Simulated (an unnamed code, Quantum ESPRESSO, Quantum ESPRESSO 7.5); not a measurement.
**Mo2CO2 MXene, 1 layer in a field-effect set-up**

Aim: where the induced charge goes and how the bands change when Mo2CO2 MXene, 1 layer is doped by a gate.

Method: plane-wave DFT, PBE, GBRV ultrasoft pseudopotentials (geometry by the unnamed code with PAW datasets; geometry under PBE), in Quantum ESPRESSO 7.5.

**1. The structure**

The cell holds 5 atoms: 2 O, 2 Mo and 1 C. Its edges and angles: a = 3.025 Å, b = 3.025 Å, c = 26.519 Å, α = 90.0°, β = 90.0°, γ = 120.0°. It derives from Mo2CO2. Vacuum lies along c.

This run has no spin polarisation, although Mo can carry a moment. A spin-polarised state was not tried and may lie lower.

**2. Relaxation with the unnamed code**

A relaxation in the unnamed code fixes the structure of this slab for the runs on it.

The input, input.yaml:

```yaml
crystal:
  lattice:
    - [3.024736, 0.0, 0.0]
    - [-1.512368, 2.6194982157, 0.0]
    - [0.0, 0.0, 26.5190393187]
  atoms:
    - { symbol: O, position: [0.3333333333, 0.6666666667, 0.414796323] }
    - { symbol: Mo, position: [0.6666666667, 0.3333333333, 0.4549953441] }
    - { symbol: C, position: [0.0, 0.0, 0.5] }
    - { symbol: Mo, position: [0.3333333333, 0.6666666667, 0.5450046559] }
    - { symbol: O, position: [0.6666666667, 0.3333333333, 0.585203677] }
kpoints:
  mp_grid: { grid: [12, 12, 1] }
hamiltonian:
  xc: pbe
scf:
  occupations: { method: fermi_dirac, width: 0.05 }
  convergence: { dr2_threshold: 1.0e-08 }
efield:
  axis: 3
  dipole_correction: true
  ramp_position: 0.97
  ramp_width: 0.04
relax:
  f_tol: 0.01
  cell: { fix: [c, alpha, beta] }
output:
  write_potential: true
  write_density: true
  volumetric_format: npy
```

Run with:

```sh
> dft run input.yaml --threads 4 --pin off --max-ram 8192MiB --backend cpu --events-out ev --progress --plain --runs-dir out
```

Numbers of over 12 decimals in the logs are rounded to 6 here.

The program printed:

```text
Warning: relax.cell: scf.convergence.dr2_threshold = 1e-8 eV is looser than the 5e-10 eV advised for a relaxation that steers and ends on the stress (1e-10 eV for each atom of the cell: 5). What an SCF threshold leaves in a stress goes as its square root, and in the free energy as the threshold itself, and one threshold admits the most on a small cell: [figures from the program's tests cut] Set scf.convergence.dr2_threshold to 5e-10 eV or tighter. The threshold is an SCF's pass mark: one that does not reach it within its budget of iterations ends unconverged, or closes short of it on a stop that the run arms, and scf.convergence.dr2_threshold's page says what that costs each kind of run
Engine: dft, aarch64-unknown-linux-gnu
Pseudopotentials: kind: paw
Pseudopotential: O, paw, valence charge 6, recommended cutoff 420 eV (normal), O.paw
Pseudopotential: Mo, paw, valence charge 14, recommended cutoff 420 eV (normal), Mo.paw
Pseudopotential: C, paw, valence charge 4, recommended cutoff 420 eV (normal), C.paw
Functional definition: PBE
  parameter kappa = 0.804
  parameter beta = 0.066725
  exchange = pbe_x(kappa = kappa, mu = beta*pi^2/3)
  correlation = pbe_c(beta = beta)
Crystal: 5 atoms, lattice volume = 210.118 Å³
Basis set: ecut = 420 eV, 4073 PW (Γ), exchange–correlation on 48×48×360 points (8 copies of the dense FFT grid, shifted against one another)
Bands: 27, of which v1, the nominal top of the filled ones, is band 22 counted from 1 (21 counted from 0)
Symmetry: 6 space group operations
k-points: 19 of 144 (time reversal used)
Non-local potential: O, projectors of the file, l = 0: 2, l = 1: 2, l = 2: 1
Non-local potential: Mo, projectors of the file, l = 0: 3, l = 1: 2, l = 2: 2, l = 3: 1
Non-local potential: C, projectors of the file, l = 0: 2, l = 1: 2, l = 2: 1
PAW form: soft (Blöchl's): semilocal exchange-correlation on the pseudo side does not see the compensation charge
PAW one-centre angular grid: O, 110 points (default); XC on 64 Gauss nodes
PAW one-centre angular grid: Mo, 590 points (default); XC on 64 Gauss nodes
PAW one-centre angular grid: C, 110 points (default); XC on 64 Gauss nodes
Initial density: superposition of atomic densities (neutral atoms: chi_scale 0, normalization atom), corrected by the library's trained network
Initial wavefunctions: pseudopotential atomic-orbital guess
Functional: x = pbe(κ = 0.804, μ = 0.219515), c = pbe(β = 0.066725)
SCF iter   1: F=—  HF=-11297.191613 eV  |F-HF|=—  |Δ(HF+E_count)|=         —  Δρ=5.61e-3  dr2=6.88e-2  ethr=1.77e-3  p=-0.000 e·Å  D=-2.08e-7 V/Å  ΔV_dip=0.00 eV  dr2_dipole=5.73e-8  V_vac-E_F(+/−)=5.36/5.36 eV  ⟨swp⟩=10.8  Hψ=3150  notcnv=0
efield: sawtooth ramp at fractional position 0.9700 (set: `efield.ramp_position`, or a place that a band, a saddle search or an elastic batch's reference lends), width 0.0400; the density the first Hamiltonian is built on has a dipole p = -0.000 e·Å; the dipole correction subtracts the counter field D = -2.08e-7 V/Å, which shifts the + side's vacuum level by +0.00 eV against the − side's; the planar-averaged density in the ramp window peaks in size at 8.7e-7 e/Å³
preconditioner: auto → LDOS  [metal: Δε(μ)=0.021 eV  Ē_g=8.830 eV  σ=0.050 eV  W_gap=0.11  n_scr=16 (ndim 8)  ℏωp=13.6 eV  f_vac=0.730  D(μ)=4.01/eV (n_scr^D=14)  β→1.0]
SCF iter   2: F=—  HF=-11297.181273 eV  |F-HF|=—  |Δ(HF+E_count)|=   1.03e-2  Δρ=2.88e-3  dr2=1.12e-2  ethr=1.56e-4  p=0.000 e·Å  D=3.23e-5 V/Å  ΔV_dip=-0.00 eV  dr2_dipole=3.03e-7  V_vac-E_F(+/−)=5.68/5.68 eV  ⟨swp⟩=2.4  Hψ=1090  notcnv=0
SCF iter   3: F=—  HF=-11297.180350 eV  |F-HF|=—  |Δ(HF+E_count)|=   9.23e-4  Δρ=1.03e-3  dr2=1.86e-3  ethr=2.54e-5  p=0.000 e·Å  D=3.13e-5 V/Å  ΔV_dip=-0.00 eV  dr2_dipole=8.50e-10  V_vac-E_F(+/−)=5.72/5.73 eV  ⟨swp⟩=3.7  Hψ=1239  notcnv=0
SCF iter   4: F=—  HF=-11297.180167 eV  |F-HF|=—  |Δ(HF+E_count)|=   1.83e-4  Δρ=2.65e-4  dr2=1.25e-4  ethr=4.22e-6  p=0.000 e·Å  D=4.81e-6 V/Å  ΔV_dip=-0.00 eV  dr2_dipole=2.20e-9  V_vac-E_F(+/−)=5.73/5.73 eV  ⟨swp⟩=2.3  Hψ=772  notcnv=0
SCF iter   5: F=—  HF=-11297.180197 eV  |F-HF|=—  |Δ(HF+E_count)|=   2.97e-5  Δρ=3.34e-5  dr2=2.40e-6  ethr=2.83e-7  p=-0.000 e·Å  D=-1.04e-7 V/Å  ΔV_dip=0.00 eV  dr2_dipole=8.90e-11  V_vac-E_F(+/−)=5.73/5.73 eV  ⟨swp⟩=2.2  Hψ=915  notcnv=0
SCF iter   6: F=—  HF=-11297.180287 eV  |F-HF|=—  |Δ(HF+E_count)|=   9.05e-5  Δρ=8.10e-6  dr2=1.04e-7  ethr=5.46e-9  p=0.000 e·Å  D=2.87e-7 V/Å  ΔV_dip=-0.00 eV  dr2_dipole=3.29e-11  V_vac-E_F(+/−)=5.74/5.74 eV  ⟨swp⟩=3.2  Hψ=1095  notcnv=0
SCF iter   7: F=-11297.180288 eV  HF=-11297.180288 eV  |F-HF|=1.13e-7  |Δ(HF+E_count)|=   5.87e-7  Δρ=2.26e-6  dr2=8.09e-9  ethr=2.27e-11  p=0.000 e·Å  D=5.74e-7 V/Å  ΔV_dip=-0.00 eV  dr2_dipole=1.47e-12  V_vac-E_F(+/−)=5.74/5.74 eV  ⟨swp⟩=12.1  Hψ=4604  notcnv=0
SCF 1 converged in 7 iterations: F = -11297.180288 eV  dr2 = 8.09e-9
  greatest PAW one-centre occupation: 0.998 electrons in one spin orbital (limit 2), on the Mo atom at site 1 (counted from 0), in its partial waves of l = 0
relax step   1: F+E_penalty+E_count = -11297.18028770 eV  Δ(F+E_penalty+E_count) = +0.000e0 eV  max|allowed force component| = 1.508e0 eV/Å  Δτ_max = 0.0000 Å  P = +2.571 GPa  Ω = 210.118 Å³  fix = [c, alpha, beta]  reactions: c +0.882 GPa  (7 SCF iters, accepted)
Crystal: 5 atoms, lattice volume = 220.072 Å³
Basis set: ecut = 420 eV, 4277 PW (Γ), exchange–correlation on 48×48×360 points (8 copies of the dense FFT grid, shifted against one another)
Initial density: handed on by an earlier stage of this run
Initial wavefunctions: those handed on with the density
iter 1 solved again at ethr=1.20e-4 eV; its pass at ethr=3.10e-3 eV (dr2=5.30e-2 eV) is discarded
SCF iter   1: F=—  HF=-11297.370487 eV  |F-HF|=—  |Δ(HF+E_count)|=         —  Δρ=5.86e-3  dr2=5.32e-2  ethr=1.20e-4  p=0.000 e·Å  D=1.96e-6 V/Å  ΔV_dip=-0.00 eV  dr2_dipole=7.79e-12  V_vac-E_F(+/−)=5.84/5.84 eV  ⟨swp⟩=1.9  Hψ=4015  notcnv=0
efield: sawtooth ramp at fractional position 0.9700 (set: `efield.ramp_position`, or a place that a band, a saddle search or an elastic batch's reference lends), width 0.0400; the density the first Hamiltonian is built on has a dipole p = 0.000 e·Å; the dipole correction subtracts the counter field D = 1.96e-6 V/Å, which shifts the + side's vacuum level by -0.00 eV against the − side's; the planar-averaged density in the ramp window peaks in size at 1.8e-6 e/Å³
[...]
SCF 3 converged in 7 iterations: F = -11297.385313 eV  dr2 = 2.46e-9
relax step   3: F+E_penalty+E_count = -11297.38531303 eV  Δ(F+E_penalty+E_count) = -2.203e-2 eV  max|allowed force component| = 7.042e-2 eV/Å  Δτ_max = 0.0314 Å  P = -0.171 GPa  Ω = 219.576 Å³  energy of the carried Pulay correction = -8.249e-3 eV  fix = [c, alpha, beta]  reactions: c -0.175 GPa  (7 SCF iters, accepted)
[...]
relax step   4: F+E_penalty+E_count = -11297.38595727 eV  Δ(F+E_penalty+E_count) = -6.442e-4 eV  max|allowed force component| = 1.747e-3 eV/Å  Δτ_max = 0.0032 Å  P = -0.028 GPa  Ω = 219.326 Å³  energy of the carried Pulay correction = -8.036e-3 eV  fix = [c, alpha, beta]  reactions: c -0.051 GPa  (6 SCF iters, accepted)
[...]
relax step   5: F+E_penalty+E_count = -11297.39637961 eV  Δ(F+E_penalty+E_count) = -1.042e-2 eV  max|allowed force component| = 1.710e-3 eV/Å  Δτ_max = 0.0000 Å  P = +0.048 GPa  Ω = 219.326 Å³  fix = [c, alpha, beta]  reactions: c -0.006 GPa  stress off target by 7.49e-2 GPa on what of the cell is left free  SCF on the basis re-selected at this cell (its energy is not comparable with the rows above)  (5 SCF iters)
[...]
relax step   6: F+E_penalty+E_count = -11297.39617283 eV  Δ(F+E_penalty+E_count) = +2.068e-4 eV  max|allowed force component| = 1.574e-2 eV/Å  Δτ_max = 0.0023 Å  P = +0.014 GPa  Ω = 219.610 Å³  energy of the carried Pulay correction = -2.470e-4 eV  fix = [c, alpha, beta]  reactions: c +0.041 GPa  (5 SCF iters, accepted)
[...]
relax step   7: F+E_penalty+E_count = -11297.39623085 eV  Δ(F+E_penalty+E_count) = -5.802e-5 eV  max|allowed force component| = 5.424e-4 eV/Å  Δτ_max = 0.0010 Å  P = +0.001 GPa  Ω = 219.564 Å³  energy of the carried Pulay correction = -2.062e-4 eV  fix = [c, alpha, beta]  reactions: c +0.001 GPa  (4 SCF iters, accepted)
iter 1 solved again at ethr=8.61e-7 eV; its pass at ethr=3.10e-3 eV (dr2=3.79e-4 eV) is discarded
SCF iter   1: F=—  HF=-11297.396273 eV  |F-HF|=—  |Δ(HF+E_count)|=         —  Δρ=2.28e-5  dr2=8.14e-8  ethr=8.61e-7  p=0.000 e·Å  D=2.72e-6 V/Å  ΔV_dip=-0.00 eV  dr2_dipole=8.17e-13  V_vac-E_F(+/−)=6.35/6.35 eV  ⟨swp⟩=3.8  Hψ=4721  notcnv=0
efield: sawtooth ramp at fractional position 0.9700 (set: `efield.ramp_position`, or a place that a band, a saddle search or an elastic batch's reference lends), width 0.0400; the density the first Hamiltonian is built on has a dipole p = 0.000 e·Å; the dipole correction subtracts the counter field D = 2.72e-6 V/Å, which shifts the + side's vacuum level by -0.00 eV against the − side's; the planar-averaged density in the ramp window peaks in size at 3.6e-6 e/Å³
eigensolver tolerance schedule: the retry pair's looser diagonalisation over-reported the residual by 4656.85 of it (diagonalisation noise at an unbounded share of the residual, at the tolerance the schedule requests for it); recorded, not acted on — ethr = c·dr2/N_el stays at c = 1.0e-1
SCF iter   2: F=—  HF=-11297.396515 eV  |F-HF|=—  |Δ(HF+E_count)|=   2.42e-4  Δρ=8.88e-6  dr2=2.44e-7  ethr=1.85e-10  p=0.000 e·Å  D=2.58e-6 V/Å  ΔV_dip=-0.00 eV  dr2_dipole=5.57e-13  V_vac-E_F(+/−)=6.35/6.35 eV  ⟨swp⟩=5.0  Hψ=1759  notcnv=0
SCF iter   3: F=-11297.396515 eV  HF=-11297.396515 eV  |F-HF|=1.76e-8  |Δ(HF+E_count)|=   8.65e-9  Δρ=1.32e-6  dr2=2.29e-9  ethr=2.27e-11  p=0.000 e·Å  D=2.65e-6 V/Å  ΔV_dip=-0.00 eV  dr2_dipole=3.38e-13  V_vac-E_F(+/−)=6.35/6.35 eV  ⟨swp⟩=13.1  Hψ=4873  notcnv=0
SCF 8 converged in 3 iterations: F = -11297.396515 eV  dr2 = 2.29e-9
relax step   8: F+E_penalty+E_count = -11297.39651497 eV  Δ(F+E_penalty+E_count) = -2.841e-4 eV  max|allowed force component| = 5.500e-4 eV/Å  Δτ_max = 0.0000 Å  P = +0.001 GPa  Ω = 219.564 Å³  fix = [c, alpha, beta]  reactions: c +0.001 GPa  stress off target by 1.36e-3 GPa on what of the cell is left free  SCF on the basis re-selected at this cell (its energy is not comparable with the rows above)  (3 SCF iters)
basis re-selected at this cell: Δ(F+E_penalty+E_count) = -2.841e-4 eV, ΔP = +0.001 GPa vs the last step (what re-selecting the basis moved, of the pressure what is left beyond the Pulay correction that the steps carried, after the strain that the cell walked since its last selection, with what the two solves' SCF thresholds leave and, on support functions, any second-order correction that the steps lacked; it is no m [...]
WARN: The output density's exchange-correlation potential varies sharply where the density is thin. Do not read a vacuum level from v_tot or v_xc, or from such a field of the output density. On a cell that repeats whose density bears no net charge and no dipole along the vacuum's axis use v_es (v_loc + v_h of the components); under efield.dipole_correction with no amplitude use v_es + v_field, which holds any externa [...]
SCF converged after 3 iterations
Free energy (F): -11297.396515 eV
Harris-Foulkes:  -11297.396515 eV  (|F-HF|=1.76e-8)
Internal energy: -11297.380143 eV  (E = F + TS)
E sigma→0 (E₀):  -11297.388329 eV
Entropy (-TS):   -0.016372 eV (-3.274 meV/atom)
Fermi energy:    -0.927588 eV
Dipole field:    D = 0.000002 V/Å  (p = 0.000002 e·Å, saw-weighted, corrected)
Work function:   Φ+ = 6.3468 eV   Φ− = 6.3469 eV
Levels:          The Fermi level and band energies are counted from a zero that moves with the ramp; work functions are not
--- Per-component energies (eV) ---
  E_band       = -924.750052
  E_kinetic    = 1319.678268
  E_local      = -62111.448499  (includes V_loc(G=0)·N_el)
  E_nonlocal   = 405.096002
  E_hartree    = 30265.086345
  E_xc         = -562.695228
  E_vxc        = -706.023800  (∫ρ·V_xc dr)
  E_paw        = -6815.158046  (= ΣΔE_a)
  E_vpaw       = -362.233969  (= ΣTr[D̂ρ^β])
  E_aug_tail   = 0.004827  (compensation charges beyond the density's cutoff)
  E_efield     = 0.000000  (sawtooth field / dipole correction)
  E_vefield    = -0.000022  (∫n·V_field dr)
  E_ewald      = 26202.056188
  E_smearing   = -0.016372  (= −TS)
  E_closure    = 0.000000  (closes the sum)
  Σ components = -11297.396515   (vs F -11297.396515, Δ=0.00e0)
--- Forces (eV/Å), atoms counted from 1 ---
  atom   1  O      0.00000000    -0.00000000    -0.00013840
  atom   2  Mo     0.00000000     0.00000000    -0.00054967
  atom   3  C      0.00000000    -0.00000000    -0.00000044
  atom   4  Mo     0.00000000    -0.00000000     0.00054993
  atom   5  O     -0.00000000     0.00000000     0.00013820
  max |Σ_I F_I| component: 3.85e-7 eV/Å
--- Stress (GPa, compression-positive) ---
        0.001359       0.000000       0.000000
        0.000000       0.001359      -0.000000
        0.000000      -0.000000       0.001168
  P = ⅓ Tr σ = 0.0013 GPa (0.013 kbar)
--- Band table (eV; the first three rows and the last of 19) ---
  k-point 0: bands = [... 18 lower, -3.2251, -3.2251, -3.1447, -3.1447, -1.4848, -0.6108, -0.6108, 0.9642, ... 1 higher]
  k-point 1: bands = [... 18 lower, -3.9102, -3.1611, -2.7091, -2.4604, -1.4355, -0.5168, -0.4633, 0.9615, ... 1 higher]
  k-point 2: bands = [... 18 lower, -4.4340, -3.3106, -2.7061, -1.9338, -1.0268, -0.2527, -0.1592, 0.8988, ... 1 higher]
  k-point 18: bands = [... 18 lower, -4.8905, -4.8905, -1.5063, -1.3776, -1.3776, 0.5707, 0.5707, 1.1899, ... 1 higher]
--- Relaxed structure (6 steps of the walk, 6 accepted, 2 SCFs on fresh bases) ---
  F+E_penalty+E_count = -11297.39651497 eV   max|allowed force component| = 5.500e-4 eV/Å   (the final SCF, on the basis selected at the relaxed cell)
  cell:  # Å, volume = 219.5637 Å³
    - [3.091975, 0, 0]
    - [-1.545988, 2.677729, 0]
    - [0, 0, 26.5190393187]
  atoms:
    - { symbol: O, position: [0.333333, 0.666667, 0.415662] }
    - { symbol: Mo, position: [0.666667, 0.333333, 0.457852] }
    - { symbol: C, position: [0, 0, 0.500000] }
    - { symbol: Mo, position: [0.333333, 0.666667, 0.542148] }
    - { symbol: O, position: [0.666667, 0.333333, 0.584338] }
```

It took 17 s on 4 threads of Arm Neoverse V2, shared host; peak memory 0.54 GiB.

The steps of the relaxation:

```tsv
step	energy less that of the first step (eV)	largest force component (eV/Å)	pressure (GPa)	volume (Å³)
1	0.0000	1.5085	2.57	210.12
2	-0.1830	0.6892	0.23	220.07
3	-0.2050	0.0704	-0.17	219.58
4	-0.2057	0.0017	-0.03	219.33
5*	-0.2161	0.0017	0.05	219.33
6	-0.2159	0.0157	0.01	219.61
7	-0.2159	0.0005	0.00	219.56
8*	-0.2162	0.0006	0.00	219.56
```

Relaxation steps marked * repeat the geometry before them on a plane-wave basis chosen anew for their cell, so energy and pressure can jump there.

Forces are held to the 6 operations that the run works with; a distortion that breaks them can't arise in this run.

```tsv
cell as run	before	after	change
a (Å)	3.025	3.092	+2.2 %
b (Å)	3.025	3.092	+2.2 %
```

The atoms that moved most (Å, along periodic axes as changes of fractional coordinates times the final cell, across vacuum about the mean position):

```tsv
atom	dx	dy	dz	length
Mo4	0.000	0.000	-0.076	0.076
Mo2	0.000	0.000	0.076	0.076
O1	0.000	0.000	0.023	0.023
O5	0.000	0.000	-0.023	0.023
```

Final coordinates:

```xyz
5
Lattice="3.0920 0.0000 0.0000 -1.5460 2.6777 0.0000 0.0000 0.0000 26.5190" Properties=species:S:1:pos:R:3
O     0.0000    1.7852   11.0230
Mo    1.5460    0.8926   12.1418
C     0.0000    0.0000   13.2595
Mo    0.0000    1.7852   14.3772
O     1.5460    0.8926   15.4961
```

Read from the output:

| Property | Result |
| --- | --- |
| free energy | -11297.3965 eV |
| energy at zero smearing | -11297.3883 eV |
| smearing term TS | 0.01637 eV |
| Fermi energy | -0.9276 eV |
| symmetry operations | 6 |
| work function of the upper face | 6.347 eV |
| work function of the lower face | 6.347 eV |
| dipole along the normal | 2.31e-6 e·Å |

[end of part 1 of 8]

[Logs are printed without paths, hosts, clocks, repeated set-up lines and the standing remarks that a program may print on its own settings, such as how far it seeks lower states.]

[Hosts, paths, dates, database ids (printed as entryN), source tags and the programs' standing remarks are cut or masked in the printed files.]

[Maps of the electrostatic potential energy from the unnamed code leave out the sawtooth potential of an applied field or a dipole correction, so their vacuum need not be flat; planar profiles and work functions include it.]
